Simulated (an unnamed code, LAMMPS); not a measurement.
# A ladder of settings on Li+ TFSI- in a fluorinated ether (TTE) at 400 K (106 atoms), part 2 of 2

One fixed geometry of Li+ TFSI- in a fluorinated ether (TTE) at 400 K (106 atoms) is solved on a ladder of settings. A setting counts as converged where the r.m.s. difference of forces stays under 1 % of the r.m.s. force.

unnamed code; Kohn-Sham DFT, PBE+D3(BJ), PAW (set soft_2), plane waves.

The cell: 46 F, 27 C, 9 O, 20 H, 1 N, 2 S and 1 Li. The network of contacts between molecules at the start is that of the classical potential that made the cell. The density was typed from a rule of thumb and may lie off the real one at this temperature. Only the Γ point is sampled in the main run, in a cell whose shortest periodic width is 11 Å.

So far. Step 6 (Support functions low): Forces differ from the reference by 5.7 meV/Å r.m.s., 0.55 % of their size, within a tolerance of 1 %; the energy by -7.0 meV/atom. It took 3.5 min and 11 cycles; the reference's time can't be set against it, since the two runs asked for unlike analyses. Step 7 (JTH PAW set (1500 eV)): Forces differ from the reference by 60 meV/Å r.m.s., 5.8 % of their size; the pressure by +0.16 GPa and the gap by -0.0092 eV.

### Step 8. Cutoff 600 eV

The basis is enlarged, to see how much basis error the reference still holds. It goes from 420 to 600 eV.

This step: Kohn-Sham DFT, PBE+D3(BJ), PAW (set soft_2), plane waves (unnamed code).

The input, input.yaml:

```yaml
crystal:
  lattice:
    - [11.47672, 0.0, 0.0]
    - [0.0, 11.47672, 0.0]
    - [0.0, 0.0, 11.47672]
  atoms:
    [... the 106 atom lines of step 3 ...]
kpoints:
  mp_grid: { grid: [1, 1, 1] }
hamiltonian:
  xc: pbe
  dispersion: d3bj
scf:
  occupations: { method: fixed }
output:
  forces: true
  stress: true
  populations: intrinsic
  dos:
    method: { smearing: { sigma: 0.15 } }
    de: 0.1
    projected: { site_lists: { C: [C], F: [F], H: [H], Li: [Li], "N": ["N"] } }
  eigenvalues: true
basis:
  ecutwfc: "600 eV"
```

Started as:

```console
> dft run input.yaml --threads 4 --pin off --max-ram 15872MiB --backend cpu --events-out ev --progress --plain --runs-dir out
```

Wall time 45 s (4 threads of Arm Neoverse V1, shared host); peak memory 3 GiB; 2.8 min of CPU time.

Forces differ from the reference by 4.7 meV/Å r.m.s., 0.45 % of their size, within a tolerance of 1 %; the energy by -5.1 meV/atom. It took 45 s and 9 cycles; the reference's time can't be set against it, since the two runs asked for unlike analyses.

### Step 9. Support functions medium

The cell is solved in localised support functions. Besides, the program derives a nominal cutoff of 631 eV for this run, against the reference's 420.

This step: Kohn-Sham DFT, PBE+D3(BJ), PAW (set soft_2), localised support functions (medium) (unnamed code).

input.yaml, the sections that differ from step 8:

```yaml
scf:
  occupations: { method: fixed }
  eigensolver: { kind: { support_functions: { accuracy: medium } } }
  max_iter: 150
output:
  forces: true
  stress: true
  populations: true
  dos:
    method: { smearing: { sigma: 0.1 } }
    de: 0.1
    projected: { site_lists: { C: [C], F: [F], H: [H], Li: [Li], "N": ["N"] } }
  eigenvalues: true
# crystal, kpoints, hamiltonian: as in step 8
# basis: removed
```

Wall time 4.2 min (4 threads); peak memory 4.3 GiB.

Keys that differ from the reference: support_functions.accuracy = "medium" and scf.max_iter = 150.

Forces differ from the reference by 5.6 meV/Å r.m.s., 0.54 % of their size, within a tolerance of 1 %; the energy by -7.0 meV/atom. It took 4.2 min and 13 cycles; the reference's time can't be set against it, since the two runs asked for unlike analyses.

### Step 10. RPW86 exchange with PBE correlation+rVV10

The model changes to rPW86 exchange with PBE correlation+rVV10: the semilocal functional is swapped along with the treatment of dispersion, so the differences belong to both.

This step: Kohn-Sham DFT, rPW86 exchange with PBE correlation+rVV10, PAW (set soft_2), plane waves (unnamed code).

input.yaml, the sections that differ from step 9:

```yaml
hamiltonian:
  xc: { exchange: rpw86, correlation: pbe }
  dispersion: rvv10
scf:
  occupations: { method: fixed }
output:
  forces: true
  stress: true
  populations: true
  dos:
    method: { smearing: { sigma: 0.15 } }
    de: 0.1
    projected: { site_lists: { C: [C], F: [F], H: [H], Li: [Li], "N": ["N"] } }
  eigenvalues: true
# crystal, kpoints: as in step 9
```

Run time: 40 s. Hardware: 4 threads; peak memory 2.5 GiB.

Keys that differ from the reference: hamiltonian.dispersion = "rvv10", hamiltonian.xc removed, hamiltonian.xc.correlation = "pbe" and hamiltonian.xc.exchange = "rpw86".

Forces differ from the reference by 225 meV/Å r.m.s., 22 % of their size; the pressure by +0.96 GPa and the gap by -0.11 eV.

### Step 11. K-mesh 2×2×2

A denser mesh tests the sampling of the Brillouin zone.

This step: Kohn-Sham DFT, PBE+D3(BJ), PAW (set soft_2), plane waves (unnamed code).

input.yaml, the sections that differ from step 10:

```yaml
kpoints:
  mp_grid: { grid: [2, 2, 2] }
hamiltonian:
  xc: pbe
  dispersion: d3bj
output:
  forces: true
  stress: true
  populations: true
  dos:
    method: { smearing: { sigma: 0.1 } }
    de: 0.1
    projected: { site_lists: { C: [C], F: [F], H: [H], Li: [Li], "N": ["N"] } }
  eigenvalues: true
# crystal, scf: as in step 10
```

Run time: 4.2 min. Hardware: 4 threads; peak memory 10 GiB; 16 min of CPU time.

Forces differ from the reference by 0.47 meV/Å r.m.s., 0.045 % of their size, well within a tolerance of 1 %; the energy by -0.27 meV/atom. It took 4.2 min and 9 cycles; the reference's time can't be set against it, since the two runs asked for unlike analyses.

### Step 12. What each setting buys

Each row is set against the plane-wave reference (Kohn-Sham DFT, PBE+D3(BJ), PAW (set soft_2), plane waves; r.m.s. force component 1.04 eV/Å). Energies are set beside the reference only for runs with its functional, potentials and electron count. The program adds a Pulay correction for the finite basis to its stress, so pressure follows the cutoff otherwise than in a code without one. Times are for 4 threads of Arm Neoverse V1, shared host. The reference's time includes ELF and grids, which some other runs skip.

```tsv
run	Δ force, r.m.s. (meV/Å)	share of r.m.s. force (%)	Δ energy (meV/atom)	Δ pressure (GPa)	Δ gap (eV)	cycles	time	host memory (GiB)
reference	-	-	-	-	-	9	29 s	1.9
cutoff 350 eV	25.6	2.46	61.7	0.0902	-0.0023	9	21 s	1.5
charge -1 (smearing 0.025 eV, spin polarised)	91.2	8.77	-	-	-	14	46 s	2.9
support functions low	5.67	0.546	-6.97	-0.0157	0.0011	11	3.5 min	4.0
JTH PAW set (1500 eV)	60.1	5.78	-	0.163	-0.0092	11	4.7 min	12
cutoff 600 eV	4.67	0.450	-5.14	-0.0118	-3.0e-4	9	45 s	3.0
support functions medium	5.57	0.536	-6.97	-0.0175	-3.0e-4	13	4.2 min	4.3
rPW86 exchange with PBE correlation+rVV10	225	21.6	-	0.961	-0.107	9	40 s	2.5
k-mesh 2×2×2	0.473	0.0455	-0.271	0.0034	-0.0013	9	4.2 min	10
```

### Step 13. The reference in detail

The comparisons rest on this run, so its electronic structure is set out here.

Neighbours are counted within 1.62 Å (F-C), 2.16 Å (F-Li), 1.85 Å (C-C), 1.34 Å (C-H), 1.73 Å (C-O), 2.21 Å (C-S), 1.88 Å (O-S), 2.27 Å (O-Li), 1.94 Å (S-N).

Length of the force by element and coordination:

```tsv
element	coordination	atoms	mean length of the force (eV/Å)	spread	least	most
C	all	27	2.24	0.844	0.729	3.88
F	all	46	1.36	0.687	0.303	3.68
F	1	43	1.40	0.685	0.316	3.68
F	2	3	0.792	0.405	0.303	1.29
H	all	20	1.21	0.586	0.362	2.93
Li	all	1	0.829	0	0.829	0.829
N	all	1	1.54	0	1.54	1.54
O	all	9	1.89	0.771	0.479	3.08
O	1	3	2.47	0.552	1.74	3.08
O	2	6	1.61	0.701	0.479	2.79
S	all	2	1.41	0.402	1.01	1.81
```

Löwdin charges by element and coordination (they lack the spilled electrons, 0.053 e an atom on average):

```tsv
element	coordination	atoms	mean charge (e)	spread	least	most
C	all	27	0.456	0.281	-0.112	0.764
F	all	46	-0.236	0.0219	-0.281	-0.186
F	1	43	-0.234	0.0213	-0.281	-0.186
F	2	3	-0.264	0.0047	-0.268	-0.257
H	all	20	0.223	0.0132	0.198	0.248
Li	all	1	0.742	0	0.742	0.742
N	all	1	-0.886	0	-0.886	-0.886
O	all	9	-0.508	0.213	-0.763	-0.295
O	1	3	-0.739	0.0075	-0.747	-0.729
O	2	6	-0.392	0.167	-0.763	-0.295
S	all	2	2.22	0.0044	2.22	2.23
```

Density of states as counts of states in windows of 1 eV (from the Fermi level), total and the larger projections:

```tsv
from (eV)	to (eV)	total	F p	C p
-14	-13	8.2	1.3	1.6
-13	-12	6.1	1.4	1.1
-12	-11	9.9	2.0	2.0
-11	-10	13.7	6.5	1.3
-10	-9	12.0	5.9	2.1
-9	-8	47.5	25.2	14.1
-8	-7	42.5	23.3	11.2
-7	-6	20.8	10.8	5.2
-6	-5	35.2	22.1	4.3
-5	-4	55.9	47.6	2.6
-4	-3	81.7	70.3	3.4
-3	-2	36.0	19.9	3.6
-2	-1	25.4	7.6	3.3
-1	0	4.6	0.6	0.4
0	1	0.5	0.0	0.0
1	5	0.0	0.0	0.0
```

With fixed occupations the program's Fermi level is the highest filled level; weight inside the gap is the broadening of levels at its edges.

Between -26 and -14 eV lie 100 more states.

The stored curve holds about 500 of the 524 electrons; the rest, give or take the few that broadening carries across the Fermi level, lie in deeper levels below its range.

Not all projections were asked for or kept, so they needn't add up to the total.

The levels nearest the highest filled one (over half full), pooled over k-points and spins:

```tsv
level less the highest filled one (eV)	occupation
-1.27	2
-1.11	2
-1.01	2
-0.962	2
-0.863	2
0	2
5.24	0
5.41	0
5.55	0
5.60	0
5.70	0
5.77	0
```

ELF in the ab plane at fractional z = 0.359, with atoms of C and F and H and O and S within 0.2 Å of it. It is the smooth field of the valence electrons, not physical close to the nuclei.

Values in units of 1e-1, 13 rows by 16 columns, each cell a mean:
```
3.4 3.9 0.8 1.0 1.6 0.6 0.2 0.4 0.5 2.7 7.4 1.8 0.2 0.5 3.7 5.2
2.6 1.6 0.5 0.1 0.9 5.9 4.4 3.3 4.9 3.8 7.8 3.9 0.1 1.7 6.7 6.5
0.4 0.2 2.4 3.6 1.8 7.8 6.9 4.5 6.4 2.5 1.2 0.3 0.0 0.7 2.4 2.0
4.5 1.2 5.5 7.5 3.1 2.4 1.8 4.5 5.2 7.5 9.1 5.3 0.1 0.4 4.5 7.2
6.8 7.6 5.2 4.3 1.2 0.1 1.1 2.8 4.9 6.3 7.3 3.5 0.0 0.4 6.4 9.3
3.9 5.3 4.8 6.8 6.7 1.2 0.9 0.8 1.6 1.9 0.5 0.0 0.5 1.7 0.9 5.0
1.7 0.6 3.6 7.6 5.8 1.0 0.1 3.1 7.9 7.7 3.3 0.1 2.5 6.2 2.2 1.1
6.2 1.8 0.4 1.7 0.7 0.0 0.1 2.5 6.0 5.3 1.8 0.1 1.6 2.6 1.9 6.3
7.6 3.2 0.1 0.0 0.0 0.0 0.0 0.1 0.6 0.7 0.1 0.0 0.0 0.1 4.1 7.9
1.7 0.3 0.0 0.1 0.1 0.0 0.1 0.0 0.0 0.0 0.0 0.1 0.8 1.3 0.7 2.3
3.9 3.5 0.5 3.5 4.7 2.0 0.1 0.0 0.0 0.0 0.0 1.4 6.2 7.6 4.0 0.4
7.2 6.3 2.1 7.3 7.8 6.6 0.9 0.0 0.0 0.0 0.0 2.1 7.3 6.5 4.1 1.6
5.8 4.2 1.8 6.5 7.8 5.5 0.4 0.1 0.2 0.1 0.2 0.2 1.2 2.1 4.6 5.0
```
Columns run along a (11.5 Å), rows up along b (11.5 Å). Atoms in or near the plane, at fractional coordinates: C at (0.53, 0.70), C at (0.48, 0.82), F at (0.98, 0.37), C at (0.03, 0.60), H at (0.96, 0.67), O at (0.25, 0.08), S at (0.00, 0.98), F at (0.82, 0.13).

Electrostatic potential energy in the ab plane at fractional z = 0.359, with atoms of C and F and H and O and S within 0.2 Å of it. With pseudopotentials it is smooth inside the atoms' cores, unlike the true potential.

Values in eV, 13 rows by 16 columns, each cell a mean:
```
-34  -8   2   1   1   4   4   3   2   3   3   4   5   4  -3 -31
 -1   3   3  -1  -1  -4  -8 -19 -15   0   1   4   5   6   3  -3
  5   5   3   2   2 -19 -28 -32 -25   0   3   4   5   6   6   5
  3   2  -9 -18   3   4   2  -8 -34 -15  -3   4   5   5   4  -3
-25 -14 -36 -12   3   6   5  -2 -21  -7   1   5   5   5   2 -21
-33 -13 -13 -30  -7   6   6   4   3   4   5   6   6   5   4  -8
  1   3   2 -17  -3   6   6   5 -11  -9   6   6   6   5   3   1
-10   5   6   6   6   6   6   6   1   2   6   6   6   5   3 -17
-14   6   6   6   6   6   6   6   6   6   6   6   6   6   4 -21
  6   6   6   6   6   6   6   6   6   6   6   6   6   6   6   6
  6   6   6   6   6   6   6   6   6   6   6   6  -3 -17   2   6
 -1   1   2 -17 -26   4   6   6   6   6   6   6 -11 -34  -7   1
-29  -6   0 -10 -15   5   6   6   5   5   5   5   4  -1  -6 -24
```
Columns run along a (11.5 Å; values clipped at the 3rd and 97th percentile), rows up along b (11.5 Å). Atoms in or near the plane, at fractional coordinates: C at (0.53, 0.70), C at (0.48, 0.82), F at (0.98, 0.37), C at (0.03, 0.60), H at (0.96, 0.67), O at (0.25, 0.08), S at (0.00, 0.98), F at (0.82, 0.13).

Mean Löwdin charges: C +0.46, F -0.24, H +0.22, Li +0.74, N -0.89, O -0.51 e (they miss 1.1 % of the electrons, so they add up to more than the cell's charge).

### Step 14. Structure statistics

These statistics describe the geometry on which the runs were made.

Density 1.59 g/cm³, 14.26 Å³ an atom.

Pair distribution functions g(r), in bins of 0.2 Å:

```tsv
r (Å)	total	F-F	F-C	F-H	F-O	F-S	F-Li
1.00	0.66	0.00	0.00	0.00	0.00	0.00	0.00
1.20	1.20	0.00	0.59	0.00	0.00	0.00	0.00
1.40	3.39	0.00	11.37	0.00	0.00	0.00	0.00
1.60	0.66	0.00	0.00	0.00	0.00	0.00	0.00
1.80	0.23	0.00	0.00	0.00	0.00	0.00	3.92
2.00	0.91	0.53	0.00	2.92	0.00	0.00	3.19
2.20	1.66	2.85	0.37	2.02	2.67	0.00	2.77
2.40	1.52	0.41	3.54	1.20	0.52	1.06	0.00
2.60	1.22	0.97	1.02	1.71	0.64	2.77	2.05
2.80	1.00	1.81	0.19	1.00	1.85	1.76	0.00
3.00	0.91	1.48	0.80	0.66	1.95	0.00	0.00
3.20	0.74	0.72	0.65	1.09	1.27	0.00	1.22
3.40	0.81	0.83	0.83	1.37	0.86	0.56	2.26
3.60	0.93	1.10	0.74	0.75	1.79	0.51	1.02
3.80	0.82	0.78	1.15	0.78	0.91	0.88	0.00
4.00	0.86	0.67	0.97	0.94	0.80	1.21	1.68
4.20	0.93	1.10	0.96	0.81	0.65	1.45	2.21
4.40	0.95	0.68	1.07	0.88	0.83	2.71	0.00
4.60	0.94	0.72	0.98	1.11	0.41	0.91	0.60
4.80	1.04	1.00	0.78	1.13	1.33	2.57	0.56
5.00	0.94	1.16	0.70	1.04	0.87	0.80	2.06
5.20	1.07	1.09	1.07	1.16	1.24	1.21	0.47
5.40	1.05	1.20	0.96	0.96	1.50	0.23	0.00
5.60	1.08	0.88	1.19	0.92	0.92	1.04	1.27
```

Bonds by pair of elements; cutoffs follow the first minimum of g(r), held within bounds set by covalent radii, and pairs that aren't listed don't count as bonded:

```tsv
pair A-B	cutoff (Å)	bonds	mean length (Å)	spread (Å)	shortest (Å)	B about A	A about B
F-C	1.62	46	1.37	0.033	1.28	1	1.70
F-Li	2.16	3	1.99	0.14	1.81	0.065	3
C-C	1.85	15	1.53	0.026	1.49	1.11	1.11
C-H	1.34	20	1.11	0.037	1.02	0.741	1
C-O	1.73	10	1.42	0.021	1.39	0.37	1.11
C-S	2.21	2	1.82	0.036	1.78	0.074	1
O-S	1.88	4	1.43	0.022	1.41	0.444	2
O-Li	2.27	1	2.02	0	2.02	0.111	1
S-N	1.94	2	1.55	0	1.55	1	2
```

How many atoms have how many bonded neighbours:

```tsv
element	mean	1	2	4
C	4	0	0	27
F	1.06	43	3	0
H	1	20	0	0
Li	4	0	0	1
N	2	0	1	0
O	1.67	3	6	0
S	4	0	0	2
```

Bond angles, per cent of each kind in bins of 5°:

```tsv
angle (°)	C-C-F	F-C-F	F-C-H	C-C-H	F-C-O
95–100	0.0	3.9	0.0	0.0	0.0
100–105	4.0	30.8	25.0	25.0	50.0
105–110	32.0	57.7	30.0	30.0	30.0
110–115	46.0	7.7	35.0	30.0	10.0
115–120	16.0	0.0	10.0	15.0	10.0
120–125	2.0	0.0	0.0	0.0	0.0
```

Bond angles (no mean is given where the spread exceeds 20°):

```tsv
angle	count	mean (°)	spread (°)
C-C-F	50	111	3.8
F-C-F	26	106	2.7
F-C-H	20	109	4.3
C-C-H	20	110	4.5
F-C-O	10	107	3.5
```

Bond length by coordination (bonds to H left out):

```tsv
element	coordination	atoms	mean bond length (Å)
F	1	43	1.37
F	2	3	1.69
O	1	3	1.42
O	2	6	1.48
```

With the cutoffs above, all C atoms have 4, 93 % of F atoms have 1, all H atoms have 1 and all Li atoms have 4 bonded neighbours. The C-C-F angle averages 111° with a spread of 4°.

The surroundings of C102, which bears the longest force, nearest first, numbered as they follow in the input and with coordinates relative to it.

```tsv
atom	x	y	z	distance (Å)	bonds	Löwdin charge (e)	Fx	Fy	Fz (eV/Å)
C102	0.00	0.00	0.00	0.00	4	0.67	0.00	3.43	1.82
F104	-0.79	-0.86	0.52	1.28	1	-0.19	-2.10	-2.14	1.22
F105	-0.67	0.81	-0.81	1.33	1	-0.20	-0.38	-0.30	-1.40
F103	0.32	0.89	1.02	1.39	1	-0.26	1.14	-1.52	-0.38
S99	1.33	-0.93	-0.74	1.78	4	2.22	-0.19	0.66	0.74
N91	1.86	0.26	-1.58	2.45	2	-0.89	0.19	1.48	-0.37
O100	0.64	-1.87	-1.55	2.51	1	-0.73	-0.91	-2.27	-0.84
O101	2.18	-1.43	0.35	2.63	2	-0.76	0.09	-0.14	-0.45
```

The column of bonds counts only the pairs F-C within 1.62 Å, F-Li within 2.16 Å, C-C within 1.85 Å, C-H within 1.34 Å, C-O within 1.73 Å, C-S within 2.21 Å, O-S within 1.88 Å, O-Li within 2.27 Å, S-N within 1.94 Å; other neighbours, such as metal atoms beside each other in a compound, aren't counted, and periodic images can show an atom twice.

### Step 15. Outcome

| Quantity | Value |
| --- | --- |
| free energy per atom | -488.1549 eV/atom |
| pressure | 1.494 GPa |
| r.m.s. force component | 1.039 eV/Å |
| gap (highest filled to lowest empty level) | 5.245 eV |
| wall time of the 9 DFT runs | 20 min |

Tightening the reference moves its forces by 0.45 % with a cutoff of 600 eV and 0.045 % with the k-mesh 2×2×2, within the tolerance. Of the other numerical variants, support functions medium (0.54 %) and support functions low (0.55 %) stay within 1 % of the reference; cutoff 350 eV (2.5 %) lies over 1 %. Among the changes of functional, dispersion, potentials or spin set against this reference, rPW86 exchange with PBE correlation+rVV10 moves the forces most, by 225 meV/Å r.m.s. (22 %). At 106 atoms the fastest of the runs at a preset level, support functions low, takes roughly 7.3 times the time of plane waves (whose run also made extra analyses, so the like-for-like ratio is larger), in 11 SCF cycles against 9. Differences between support functions and plane waves include what basis error the plane-wave run still has.

Between filled and empty levels lie 5.24 eV (at Γ alone); a semilocal functional tends to put such gaps too low. In a disordered cell it changes from sample to sample and from frame to frame. With the cutoffs above, all C atoms have 4, 93 % of F atoms have 1, all H atoms have 1 and all Li atoms have 4 bonded neighbours.

What to keep in mind: In the spin-polarised runs the search for a state of lower energy was switched off. The force components of 1.0 eV/Å r.m.s. hold both thermal displacement and the mismatch between the potential that made the cell and DFT, above all in bond lengths inside molecules. The pressure of a single frame lacks the kinetic term. Charged cells carry a uniform neutralising background, with no correction for images.

[Logs are printed without paths, hosts, clocks, repeated set-up lines and the standing remarks that a program may print on its own settings, such as how far it seeks lower states.]

[Hosts, paths, dates, database ids (printed as entryN), source tags and the programs' standing remarks are cut or masked in the printed files.]
